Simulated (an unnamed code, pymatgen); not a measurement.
**Powder pattern of Te3P4**

Space group C2/m (no. 12), a = 13.2317 Å, b = 3.9559 Å, c = 6.2401 Å, β = 100.83°.

| site | atom | x | y | z |
| --- | --- | --- | --- | --- |
| 2a | Te | 0 | 0 | 0 |
| 4i | Te | 0.1994 | 1/2 | 0.7327 |
| 4i | P | 0.1553 | 1/2 | 0.1202 |
| 4i | P | 0.4301 | 1/2 | 0.5524 |

A made-up structure: cell and coordinates come from a PBEsol relaxation of a made-up starting structure.

Predict the lines for neutrons of λ = 1.5402 Å, 5° to 50° (lines of intensity 0.1 or more), with isotropic B of 0.52 Å² (Te) and 1.07 Å² (P).

| 2θ (°) | d (Å) | I | hkl |
| --- | --- | --- | --- |
| 13.613 | 6.4980 | 0.2 | 200 |
| 14.436 | 6.1290 | 1.5 | 001 |
| 21.698 | 4.0914 | 2.3 | 201 |
| 23.482 | 3.7844 | 7.1 | 110 |
| 28.356 | 3.1441 | 26.4 | 111 |
| 28.545 | 3.1237 | 9.6 | 4 0 -1 |
| 29.109 | 3.0645 | 0.7 | 002 |
| 29.774 | 2.9975 | 46.1 | 2 0 -2 |
| 30.571 | 2.9212 | 100.0 | 310 |
| 32.198 | 2.7771 | 2.5 | 3 1 -1 |
| 33.521 | 2.6705 | 3.1 | 401 |
| 34.591 | 2.5903 | 9.7 | 202 |
| 35.645 | 2.5161 | 20.6 | 311 |
| 36.284 | 2.4733 | 10.3 | 4 0 -2 |
| 36.672 | 2.4480 | 0.8 | 1 1 -2 |
| 38.768 | 2.3203 | 71.8 | 112 |
| 39.801 | 2.2624 | 4.4 | 3 1 -2 |
| 41.481 | 2.1746 | 2.4 | 6 0 -1 |
| 41.527 | 2.1723 | 12.9 | 510 |
| 41.653 | 2.1660 | 3.6 | 600 |
| 41.838 | 2.1569 | 30.2 | 5 1 -1 |
| 43.838 | 2.0630 | 15.4 | 2 0 -3 |
| 44.227 | 2.0457 | 8.1 | 402 |
| 44.289 | 2.0430 | 0.2 | 003 |
| 45.482 | 1.9922 | 1.9 | 312 |
| 45.828 | 1.9779 | 42.0 | 020 |
| 46.442 | 1.9532 | 0.3 | 511 |
| 46.526 | 1.9499 | 2.3 | 6 0 -2 |
| 46.997 | 1.9314 | 30.1 | 601 |
| 47.290 | 1.9201 | 17.1 | 5 1 -2 |
| 47.887 | 1.8976 | 0.7 | 4 0 -3 |
| 48.299 | 1.8823 | 0.3 | 021 |
| 49.144 | 1.8519 | 8.8 | 203 |
| 49.474 | 1.8403 | 5.2 | 1 1 -3 |

The strongest lines are 310 at 30.57°, 112 at 38.77° and 2 0 -2 at 29.77°. Calculated with pymatgen: kinematic powder neutron diffraction, constant wavelength, bound coherent scattering lengths of natural elements, Lorentz factor 1/(sin² θ cos θ), nuclear scattering alone.

Intensity goes as |F|² × multiplicity × Lorentz factor, with F = Σ b exp(−B s²) × Σ exp 2πi(hx + ky + lz) over the elements, s = sin θ/λ (b in fm):

| hkl | s (Å⁻¹) | Te: b·T × phase sum | P: b·T × phase sum | abs F | m | L | I |
| --- | --- | --- | --- | --- | --- | --- | --- |
| 310 | 0.171 | 5.71 × (5.26) | 4.97 × (4.91) | 54.5 | 4 | 14.9 | 100.0 |
| 4 0 -2 | 0.202 | 5.68 × (0.02) | 4.91 × (-5.92) | 29.0 | 2 | 10.9 | 10.3 |
| 4 0 -1 | 0.160 | 5.72 × (5.67) | 4.99 × (-2.03) | 22.3 | 2 | 17.0 | 9.6 |

For 310, |F| is 74 % of what all atoms in phase would give; for 4 0 -1 it is 30 %.

Wall times of the underlying runs (Te3P4), all on 4 threads of Arm Neoverse V2, shared host:

| program | run | level | atoms | k-mesh | cutoff | wall time |
| --- | --- | --- | --- | --- | --- | --- |
| pymatgen | neutron powder pattern | – | – | – | – | 1.1 s |
| unnamed code | cell relaxation | PBEsol | 7 | 8×8×4 | 420 eV | 3.1 min |

[A formula made up here can match a known compound.]
